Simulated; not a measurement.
## SiS2 (model cell, started as fluorite): a soft mode frozen in

Wanted: the energy along a soft mode of SiS2 (model cell, started as fluorite) and the structure at the end.

Calculated with an electronic-structure code; DFT PBEsol, scalar-relativistic, plane waves, PAW.

The structure was built from a prototype and need not be the compound's stable phase.

### Step 1. Set-up

The structure is cubic, space group Fm-3m (No. 225). The conventional cell has a = 5.840 Å, b = 5.840 Å, c = 5.840 Å, α = 90.00°, β = 90.00°, γ = 90.00°. Nearest to Si lie 8 S at 2.53 Å. Nearest to S lie 4 Si at 2.53 Å. Farther neighbours and most contacts between anions are not listed.

### Step 2. The dispersion

The cell comes from relaxations at this level that are not shown. Stability and thermal properties need the whole zone. Linear response on a 4×4×4 q mesh gives force constants as far as a supercell of that size would.

input.yaml reads:

```yaml
crystal:
  lattice:
    - [0.0, 2.9201004363, 2.9201004363]
    - [2.9201004363, 0.0, 2.9201004363]
    - [2.9201004363, 2.9201004363, 0.0]
  atoms:
    - { symbol: Si, position: [0.0, 0.0, 0.0] }
    - { symbol: S, position: [0.25, 0.25, 0.25] }
    - { symbol: S, position: [0.75, 0.75, 0.75] }
kpoints:
  mp_grid: { grid: [12, 12, 12] }
hamiltonian:
  xc: pbesol
scf:
  occupations: { method: methfessel_paxton, width: 0.15 }
output:
  eigenvalues: true
phonons:
  method: dfpt
  qmesh: [4, 4, 4]
  temperatures: { t_max: 1000, t_step: 50 }
  qpath:
    path:
      - [[0.0, 0.0, 0.0], [0.5, 0.0, 0.5], [0.625, 0.25, 0.625]]
      - [[0.375, 0.375, 0.75], [0.0, 0.0, 0.0], [0.5, 0.5, 0.5], [0.5, 0.25, 0.75], [0.5, 0.0, 0.5]]
    npoints: 10
```

On the command line:

```
$ dft run input.yaml --threads 4 --pin off --max-ram 7168MiB --backend cpu --events-out ev --progress --plain --runs-dir out
```

Numbers of over 12 decimals in the logs are rounded to 6 here.

What it wrote:

```text
Warning: phonons: the dynamical matrix that this run interpolates holds no multipole term above the dipole-dipole one, and a site of this crystal is no centre of inversion, so its interpolated transverse optical and acoustic branches and sound speeds can stay off near Gamma, and the density of states and the thermodynamics with them. What a run solves at a wave vector of phonons.qpoints, Gamma apart, where the deck admits one, is free of this, and under fd what a larger phonons.supercell samples
Engine: dft, x86_64-unknown-linux-gnu
Pseudopotentials: kind: paw
Pseudopotential: Si, paw, valence charge 4, recommended cutoff 420 eV (normal), Si.paw
Pseudopotential: S, paw, valence charge 6, recommended cutoff 420 eV (normal), S.paw
Functional definition: PBEsol
  exchange = pbesol_x
  correlation = pbesol_c
Crystal: 3 atoms, lattice volume = 49.799 Å³
Basis set: ecut = 420 eV, 941 PW (Γ), exchange–correlation on 60×60×60 points (8 copies of the dense FFT grid, shifted against one another)
Bands: 12, of which v1, the nominal top of the filled ones, is band 8 counted from 1 (7 counted from 0)
Symmetry: 48 space group operations
k-points: 72 of 1728
Non-local potential: Si, projectors of the file, l = 0: 2, l = 1: 2, l = 2: 2
Non-local potential: S, projectors of the file, l = 0: 2, l = 1: 2, l = 2: 2
PAW form: soft (Blöchl's): semilocal exchange-correlation on the pseudo side does not see the compensation charge
PAW frozen core: Si, regenerated for the run's functional, and the local potential with it (the file was generated under x = pbe(κ = 0.804, μ = 0.219515), c = pbe(β = 0.066725))
PAW frozen core: S, regenerated for the run's functional, and the local potential with it (the file was generated under x = pbe(κ = 0.804, μ = 0.219515), c = pbe(β = 0.066725))
PAW one-centre angular grid: Si, 110 points (default); XC on 64 Gauss nodes
PAW one-centre angular grid: S, 110 points (default); XC on 64 Gauss nodes
Initial density: superposition of atomic densities (neutral atoms: chi_scale 0, normalization atom), corrected by the library's trained network
Initial wavefunctions: pseudopotential atomic-orbital guess
Functional: x = pbesol(κ = 0.804, μ = 0.123457), c = pbesol(β = 0.046)
SCF iter   1: F=—  HF=-2390.432629 eV  |F-HF|=—  |Δ(HF+E_count)|=         —  Δρ=5.95e-3  dr2=2.30e-2  ethr=1.77e-3  ⟨swp⟩=5.4  Hψ=5661  notcnv=0
preconditioner: auto → Kerker (q_TF=auto, 2.258 Å⁻¹)  [metal: Δε(μ)=0.012 eV  Ē_g=9.721 eV  σ=0.150 eV  W_gap=0.07  n_scr=14 (ndim 8)  ℏωp=21.0 eV  f_vac=0.002  D(μ)=2.00/eV (n_scr^D=14)]
SCF iter   2: F=—  HF=-2390.428010 eV  |F-HF|=—  |Δ(HF+E_count)|=   4.62e-3  S|Δr|=    0.00e0  Δρ=3.59e-3  dr2=9.20e-3  ethr=1.44e-4  ⟨swp⟩=1.0  Hψ=1443  notcnv=0
SCF iter   3: F=—  HF=-2390.425716 eV  |F-HF|=—  |Δ(HF+E_count)|=   2.29e-3  S|Δr|=    0.00e0  Δρ=6.08e-4  dr2=2.86e-4  ethr=5.75e-5  ⟨swp⟩=2.8  Hψ=1457  notcnv=0
SCF iter   4: F=—  HF=-2390.425804 eV  |F-HF|=—  |Δ(HF+E_count)|=   8.77e-5  S|Δr|=    0.00e0  Δρ=2.32e-4  dr2=5.10e-5  ethr=1.78e-6  ⟨swp⟩=2.4  Hψ=1301  notcnv=0
SCF iter   5: F=—  HF=-2390.425822 eV  |F-HF|=—  |Δ(HF+E_count)|=   1.76e-5  S|Δr|=    0.00e0  Δρ=5.76e-5  dr2=1.48e-6  ethr=3.19e-7  ⟨swp⟩=2.6  Hψ=1442  notcnv=0
SCF iter   6: F=—  HF=-2390.425825 eV  |F-HF|=—  |Δ(HF+E_count)|=   3.29e-6  S|Δr|=    0.00e0  Δρ=9.58e-6  dr2=4.36e-8  ethr=9.22e-9  ⟨swp⟩=2.2  Hψ=1401  notcnv=0
SCF iter   7: F=—  HF=-2390.425825 eV  |F-HF|=—  |Δ(HF+E_count)|=   9.43e-8  S|Δr|=    0.00e0  Δρ=1.05e-6  dr2=5.38e-10  ethr=2.72e-10  ⟨swp⟩=2.2  Hψ=1449  notcnv=0
SCF iter   8: F=-2390.425825 eV  HF=-2390.425825 eV  |F-HF|=4.55e-13  |Δ(HF+E_count)|=   1.16e-9  S|Δr|=    0.00e0  Δρ=9.07e-8  dr2=5.12e-12  ethr=1.00e-12  ⟨swp⟩=4.8  Hψ=4541  notcnv=0
SCF 1 converged in 8 iterations: F = -2390.425825 eV  dr2 = 5.12e-12
  greatest PAW one-centre occupation: 0.876 electrons in one spin orbital (limit 2), on the S atom at site 2 (counted from 0), in its partial waves of l = 0
Initial density: read from a saved state, or passed on in memory by an earlier SCF of this step, an earlier step, the calling program or the single point that the run made first
iter 1 solved again at ethr=2.64e-7 eV; its pass at ethr=3.10e-3 eV (dr2=4.23e-5 eV) is discarded
SCF iter   1: F=—  HF=-2390.425824 eV  |F-HF|=—  |Δ(HF+E_count)|=         —  Δρ=3.02e-7  dr2=3.36e-11  ethr=2.64e-7  ⟨swp⟩=3.1  Hψ=8292  notcnv=0
eigensolver tolerance schedule: the retry pair's looser diagonalisation over-reported the residual by 1255924.23 of it (diagonalisation noise at an unbounded share of the residual, at the tolerance the schedule requests for it); recorded, not acted on — ethr = c·dr2/N_el stays at c = 1.0e-1
preconditioner: auto → Kerker (q_TF=auto, 2.258 Å⁻¹)  [metal: Δε(μ)=0.007 eV  Ē_g=9.748 eV  σ=0.150 eV  W_gap=0.04  n_scr=14 (ndim 8)  ℏωp=21.0 eV  f_vac=0.000  D(μ)=2.15/eV (n_scr^D=14)]
SCF iter   2: F=—  HF=-2390.425825 eV  |F-HF|=—  |Δ(HF+E_count)|=   1.43e-6  S|Δr|=    0.00e0  Δρ=1.57e-7  dr2=1.08e-11  ethr=1.00e-12  ⟨swp⟩=3.4  Hψ=2102  notcnv=0
SCF iter   3: F=-2390.425825 eV  HF=-2390.425825 eV  |F-HF|=2.73e-12  |Δ(HF+E_count)|=  2.73e-12  S|Δr|=    0.00e0  Δρ=1.13e-7  dr2=5.96e-12  ethr=1.00e-12  ⟨swp⟩=3.2  Hψ=2446  notcnv=0
SCF 2 converged in 3 iterations: F = -2390.425825 eV  dr2 = 5.96e-12
phonons: the bands overlap, so this run is a metal and interpolates without the dipole-dipole term. If the crystal is really an insulator or semiconductor, its LO-TO splitting is missing
NSCF: frozen V_eff on 72 k-points
NSCF: frozen V_eff on 163 k-points
DFPT response loops at q = (0, 0, 0) (fractional): preconditioner auto → Kerker (q_TF=auto, 2.258 Å⁻¹) (partly filled bands, converged f_vac=0.000); β = 1.00, the filter's whole step (`scf.mixing.beta` (0.50) is not read by the response loops under this deck's `scf.mixing.preconditioner`; to damp them name `kerker` or `kerker_dos`, under which they read `scf.mixing.beta`, and type it under 1.00, their step now; both keys bind the ground state too); Broyden in place of MSR1
NSCF: frozen V_eff on 1872 k-points
DFPT response loops at q = (0, 0, 0.25) (fractional): mixed as the last ones told, above
NSCF: frozen V_eff on 952 k-points
DFPT response loops at q = (0, 0, -0.5) (fractional): mixed as the last ones told, above
NSCF: frozen V_eff on 1020 k-points
DFPT response loops at q = (0, 0.25, 0.25) (fractional): mixed as the last ones told, above
NSCF: frozen V_eff on 3456 k-points
DFPT response loops at q = (0, 0.25, -0.5) (fractional): mixed as the last ones told, above
NSCF: frozen V_eff on 1872 k-points
DFPT response loops at q = (0, 0.25, -0.25) (fractional): mixed as the last ones told, above
NSCF: frozen V_eff on 560 k-points
DFPT response loops at q = (0, -0.5, -0.5) (fractional): mixed as the last ones told, above
NSCF: frozen V_eff on 1020 k-points
DFPT response loops at q = (0.25, -0.5, -0.25) (fractional): mixed as the last ones told, above
SCF converged after 8 iterations
Stability not checked: this state was not tested for a lower state beside it, because cold or Methfessel-Paxton smearing, or corrected tetrahedra, fill the levels in a way that the test cannot read (fill_not_monotonic; see scf.lower_state_search)
Free energy (F): -2390.425825 eV
Harris-Foulkes:  -2390.425825 eV  (|F-HF|=4.55e-13)
Internal energy: -2390.425123 eV  (E = F + TS)
E sigma→0 (E₀):  -2390.425650 eV
Entropy (-TS):   -0.000702 eV (-0.234 meV/atom)
Fermi energy:    8.569182 eV
--- Per-component energies (eV) ---
  E_band       = 33.848360
  E_kinetic    = 254.139288
  E_local      = -180.288534  (includes V_loc(G=0)·N_el)
  E_nonlocal   = 82.621328
  E_hartree    = 55.654193
  E_xc         = -247.436936
  E_vxc        = -222.300478  (∫ρ·V_xc dr)
  E_paw        = -1666.237946  (= ΣΔE_a)
  E_vpaw       = -11.631655  (= ΣTr[D̂ρ^β])
  E_aug_tail   = 0.000010  (compensation charges beyond the density's cutoff)
  E_ewald      = -689.031986
  E_core_change = 0.155459  (= ΣΔE_core)
  E_smearing   = -0.000702  (= −TS)
  E_closure    = -0.000000  (closes the sum)
  Σ components = -2390.425825   (vs F -2390.425825, Δ=0.00e0)
--- Band table (eV; the first three rows and the last of 72) ---
  k-point 0: bands = [... 4 lower, 4.1302, 6.2931, 6.2931, 6.2931, 6.4135, 10.1726, 10.1726, 10.1726]
  k-point 1: bands = [... 4 lower, 4.0982, 5.4093, 6.2471, 6.2471, 7.6639, 10.1880, 10.1880, 10.2115]
  k-point 2: bands = [... 4 lower, 4.0255, 5.0988, 6.0838, 6.0838, 8.9090, 10.3675, 10.3675, 10.5676]
  k-point 71: bands = [... 4 lower, 4.7236, 4.7236, 8.5382, 8.9478, 9.4514, 11.0321, 13.9885, 13.9885]
--- Phonons (Γ-DFPT): 2 representative perturbations + reference (Σ response iterations 6) ---
  ASR residual: 2.742e-5 → 0.000e0 eV/Å²; symmetrization residual: 9.976e-7 eV/Å²
  ASR residual per site (eV/Å²): 1.48e-5 2.74e-5 2.74e-5
  Γ frequencies (cm⁻¹): 0.00 0.00 0.00 100.52 100.52 100.52 216.49 216.49 216.49
--- Phonons (arbitrary-q DFPT): 8 irreducible q on the 4×4×4 mesh ---
  q = [0.0000, 0.0000, 0.0000] (star 1, of the zone-centre solve; hermiticity 6.78e-7, symmetrization 1.24e-14): 0.00 0.00 0.00 100.52 100.52 100.52 216.49 216.49 216.49
  q = [0.0000, 0.0000, 0.2500] (star 8, 2 solved perturbations on 936 of 1728 k-point pairs; hermiticity 7.37e-7, symmetrization 1.56e-13): -129.76 -40.28 -40.28 -29.37 44.85 44.85 129.83 163.12 163.12
  q = [0.0000, 0.0000, -0.5000] (star 4, 2 solved perturbations on 476 of 1728 k-point pairs; hermiticity 1.06e-6, symmetrization 1.48e-13): -149.82 -12.32 -12.32 89.19 98.55 98.55 162.24 162.24 164.07
  q = [0.0000, 0.2500, 0.2500] (star 6, 4 solved perturbations in 1608 linear systems a pass and spin channel, the states on 510 of 1728 k-point pairs; hermiticity 6.50e-7, symmetrization 5.65e-14): -96.31 -96.31 -95.62 11.11 11.11 76.80 111.44 209.39 209.39
  q = [0.0000, 0.2500, -0.5000] (star 24, 4 solved perturbations in 5328 linear systems a pass and spin channel, the states on 1728 of 1728 k-point pairs; hermiticity 1.90e-7, symmetrization 2.27e-14): -261.59 -168.20 -123.83 -44.93 63.13 119.61 167.75 193.23 209.93
  q = [0.0000, 0.2500, -0.2500] (star 12, 4 solved perturbations in 2892 linear systems a pass and spin channel, the states on 936 of 1728 k-point pairs; hermiticity 3.78e-7, symmetrization 4.30e-14): -152.20 -99.67 -21.57 25.02 97.88 117.25 121.01 146.07 211.36
  q = [0.0000, -0.5000, -0.5000] (star 3, 4 solved perturbations in 886 linear systems a pass and spin channel, the states on 280 of 1728 k-point pairs; hermiticity 5.70e-8, symmetrization 1.48e-14): -370.06 -141.23 -141.23 -85.19 -85.19 110.29 200.21 200.21 223.19
  q = [0.2500, -0.5000, -0.2500] (star 6, 4 solved perturbations in 1544 linear systems a pass and spin channel, the states on 510 of 1728 k-point pairs; hermiticity 2.00e-7, symmetrization 3.33e-14): -268.13 -176.99 -81.07 81.26 81.26 100.06 100.06 189.80 191.59
  sum rule: each row above includes the acoustic sum rule's correction from the zone centre's row sums; it moved no ω² by more than (0.48 cm⁻¹)²
  mesh force constants: q→R imaginary residual 2.44e-17; ASR residual 2.742e-5 → 0.000e0 eV/Å²; symmetrization residual 7.772e-16 eV/Å²
  interpolated dispersion: 62 rows × 9 modes
  density of states and harmonic sums: on the 20×20×20 q-mesh, interpolated from the force constants of a 4×4×4 supercell (no non-analytic term)
  largest difference from the sums on the solved wave vectors: F 1.25e-2 eV, S 1.28e-5 and C_V 2.35e-6 eV/K
  zero-point energy: 0.044620 eV/cell   skipped modes (ω ≤ 0): 915, of them read as no rigid motion or as one in doubt: 912 (3.586e0 modes/cell left out, lowest -370.06 cm⁻¹)   left out of the sums: 3.98e-1 of the cell's modes: C_V's classical limit lies that fraction below 3 k_B per atom; for a crystal, a wire or a layer, F and S can be off by more, and a phonons.interpolated_qmesh denser along its periods is the remedy for the sampling
```

Run time: 76 s. Hardware: 4 threads of AMD EPYC 9R45, shared host; peak memory 2.4 GiB.

In the SCF lines HF is the Harris–Foulkes energy and dr2 the Hartree energy of the density residual, in eV; the loop may stop once dr2 is under the threshold and the program's other checks hold. Hψ counts applications of the Hamiltonian.

This step gave:

| Property | Result |
| --- | --- |
| volume per atom | 16.60 Å³ |
| gap on the k-mesh | 0 eV |
| sum-rule residual before enforcement | 2.74e-5 eV/Å² |
| lowest frequency on the path | -370.1 cm⁻¹ |
| point group | m-3m |
| highest frequency on the path or at a solved wavevector | 223.2 cm⁻¹ |
| highest optical mode at the zone centre (no LO-TO term) | 216.5 cm⁻¹ |
| lowest optical zone-centre mode | 100.5 cm⁻¹ |
| lowest mode on the q mesh (acoustic modes at Γ apart) | -370.1 cm⁻¹ |

Frequencies (cm⁻¹) solved at each irreducible wavevector; negative means imaginary. Frequencies by wavevector, by row:

| q in reciprocal lattice units | star | mode 1 | mode 2 | mode 3 | mode 4 | mode 5 | mode 6 | mode 7 | mode 8 | mode 9 |
| --- | --- | --- | --- | --- | --- | --- | --- | --- | --- | --- |
| 0 0 0 | 1 | 0 | 0 | 0 | 100.5 | 100.5 | 100.5 | 216.5 | 216.5 | 216.5 |
| 0 0 0.25 | 8 | -129.8 | -40.3 | -40.3 | -29.4 | 44.9 | 44.9 | 129.8 | 163.1 | 163.1 |
| 0 0 -0.5 | 4 | -149.8 | -12.3 | -12.3 | 89.2 | 98.5 | 98.5 | 162.2 | 162.2 | 164.1 |
| 0 0.25 0.25 | 6 | -96.3 | -96.3 | -95.6 | 11.1 | 11.1 | 76.8 | 111.4 | 209.4 | 209.4 |
| 0 0.25 -0.5 | 24 | -261.6 | -168.2 | -123.8 | -44.9 | 63.1 | 119.6 | 167.8 | 193.2 | 209.9 |
| 0 0.25 -0.25 | 12 | -152.2 | -99.7 | -21.6 | 25 | 97.9 | 117.2 | 121 | 146.1 | 211.4 |
| 0 -0.5 -0.5 | 3 | -370.1 | -141.2 | -141.2 | -85.2 | -85.2 | 110.3 | 200.2 | 200.2 | 223.2 |
| 0.25 -0.5 -0.25 | 6 | -268.1 | -177 | -81.1 | 81.3 | 81.3 | 100.1 | 100.1 | 189.8 | 191.6 |

Interpolated from a 4×4×4 q mesh. Phonon branches along the path, in cm⁻¹:

| point | branch 1 | branch 2 | branch 3 | branch 4 | branch 5 | branch 6 | branch 7 | branch 8 | branch 9 |
| --- | --- | --- | --- | --- | --- | --- | --- | --- | --- |
| Γ | 0 | 0 | 0 | 100 | 100 | 100 | 216 | 216 | 216 |
| halfway | -96 | -96 | -96 | 11 | 11 | 77 | 111 | 209 | 209 |
| X | -370 | -141 | -141 | -85 | -85 | 110 | 200 | 200 | 223 |
| halfway | -352 | -155 | -138 | -83 | -70 | 116 | 191 | 193 | 217 |
| U | -302 | -158 | -119 | -72 | 36 | 116 | 165 | 181 | 212 |
| jump to K | -302 | -158 | -119 | -72 | 36 | 116 | 165 | 181 | 212 |
| halfway | -100 | -93 | -83 | 45 | 99 | 103 | 130 | 143 | 182 |
| Γ | 0 | 0 | 0 | 100 | 100 | 100 | 216 | 216 | 216 |
| halfway | -130 | -40 | -40 | -29 | 45 | 45 | 130 | 163 | 163 |
| L | -150 | -12 | -12 | 89 | 99 | 99 | 162 | 162 | 164 |
| halfway | -212 | -175 | -43 | 64 | 80 | 110 | 127 | 185 | 212 |
| W | -268 | -177 | -81 | 81 | 81 | 100 | 100 | 190 | 192 |
| halfway | -333 | -149 | -141 | -83 | -50 | 114 | 184 | 188 | 210 |
| X | -370 | -141 | -141 | -85 | -85 | 110 | 200 | 200 | 223 |

The phonon branches as a text plot (rows in cm⁻¹):

```
    211 |**    *****************    ******          *****   *****
    186 |  ****  *     *****    * ***    **       **************
    161 |   *   *        ** ***  ***      **********        *
    137 |                  **  ***         ****     ***    *
    112 |*   *** ****************     **           ******** *****
     87 | ** ****           *** ******  **     *************
     63 |   *              *      ***    ***  **  *  ***   *
     38 |    **           *  ****         ****     **      **
     13 | **   *             **  *****  *     *   **
    -12 |*               *           *****    ***** *
    -36 | * *   *           *     ***    *****       **      *
    -61 |  ****  ***   ** **   * *        *            **     *
    -86 |      *    ****** *   ** **               *     ********
   -111 |                 * *** **         *                *
   -135 |       **  ****** *   *            **      *        ****
   -160 |         **   ****  **               ********      **
   -185 |                                            *******
   -209 |       *           *                         *
   -234 |                                              *
   -259 |                  *                            ***
   -284 |        *                                         *
   -308 |                **                                 **
   -333 |         **    *
   -358 |           ****                                      ***
         Γ           X  U|K            Γ         L        W     X
```

Symmetry leaves 8 wavevectors to solve. The lowest mode among them, the acoustic zeros apart, lies at q = (0, -0.5, -0.5) and is imaginary, 370.1i cm⁻¹, so the energy falls along it.

### Step 3. The mode frozen in, largest atomic shift 0 Å

The mode followed lies at q = (0.25, -0.5, -0.25) with frequency 268.1i cm⁻¹, one of the unstable modes though not the softest. At small amplitude the distorted cell has space group no. 142 by a symmetry search on the positions. The undistorted cell that holds it gives the zero of energy on the same k mesh.

System of this step: SiS2 (model cell, started as fluorite). Symmetry: Fm-3m, No. 225, cubic system. Conventional cell: a = 5.840 Å, b = 5.840 Å, c = 5.840 Å, α = 90.00°, β = 90.00°, γ = 90.00°. Si has 8 S at 2.53 Å nearest. Nearest to S lie 4 Si at 2.53 Å. Farther neighbours and most contacts between anions are not listed.

input.yaml reads:

```yaml
crystal:
  lattice:
    - [0.0, 0.0, -5.8402008726]
    - [5.8402008726, 0.0, 0.0]
    - [2.9201004363, -5.8402008726, -2.9201004363]
  atoms:
    - { symbol: Si, position: [0.75, 0.25, 0.5] }
    - { symbol: Si, position: [0.25, 0.75, 0.5] }
    - { symbol: Si, position: [0.5, 0.5, 0.0] }
    - { symbol: Si, position: [0.0, 0.0, 0.0] }
    - { symbol: S, position: [0.625, 0.625, 0.25] }
    - { symbol: S, position: [0.125, 0.125, 0.25] }
    - { symbol: S, position: [0.375, 0.875, 0.75] }
    - { symbol: S, position: [0.875, 0.375, 0.75] }
    - { symbol: S, position: [0.375, 0.375, 0.75] }
    - { symbol: S, position: [0.875, 0.875, 0.75] }
    - { symbol: S, position: [0.125, 0.625, 0.25] }
    - { symbol: S, position: [0.625, 0.125, 0.25] }
kpoints:
  mp_grid: { grid: [6, 6, 6] }
hamiltonian:
  xc: pbesol
scf:
  occupations: { method: methfessel_paxton, width: 0.15 }
output:
  forces: true
  stress: true
  eigenvalues: true
```

What it wrote:

```text
[...]
Crystal: 12 atoms, lattice volume = 199.197 Å³
Basis set: ecut = 420 eV, 3827 PW (Γ), exchange–correlation on 80×80×96 points (8 copies of the dense FFT grid, shifted against one another)
Bands: 44, of which v1, the nominal top of the filled ones, is band 32 counted from 1 (31 counted from 0)
Symmetry: 64 space group operations
[...]
k-points: 30 of 216
[...]
k-point 0: bands = [... 28 lower, 8.5351, 8.6697, 8.6697, 8.9451, 8.9451, 9.4488, 9.4488, 9.8341, ... 8 higher]
  k-point 1: bands = [... 28 lower, 7.8637, 8.5224, 8.5224, 8.8493, 8.8493, 9.2810, 9.5709, 9.5709, ... 8 higher]
  k-point 2: bands = [... 28 lower, 7.9501, 8.0313, 8.1431, 8.1431, 8.7202, 8.7202, 9.7226, 9.7540, ... 8 higher]
  k-point 29: bands = [... 28 lower, 6.2977, 6.2977, 7.6858, 7.6858, 9.7638, 9.7638, 10.3656, 10.3656, ... 8 higher]
[key lines of the parts left out:]
SCF converged after 6 iterations
Free energy (F): -9561.710354 eV
Fermi energy:    8.565838 eV
P = ⅓ Tr σ = -0.2413 GPa (-2.413 kbar)
```

The job ended after 1.3 s (4 threads; peak memory 0.71 GiB).

This step gave:

| Quantity | Value |
| --- | --- |
| pressure | -0.2413 GPa |
| energy from the undistorted cell | 0 meV/atom |

The run ends at a pressure of -0.24 GPa.

(Continued in part 2 of 2.)

[Logs are printed without paths, hosts, clocks, repeated set-up lines and the standing remarks that a program may print on its own settings, such as how far it seeks lower states.]

[Hosts, paths, dates, database ids (printed as entryN), source tags and the programs' standing remarks are cut or masked in the printed files.]
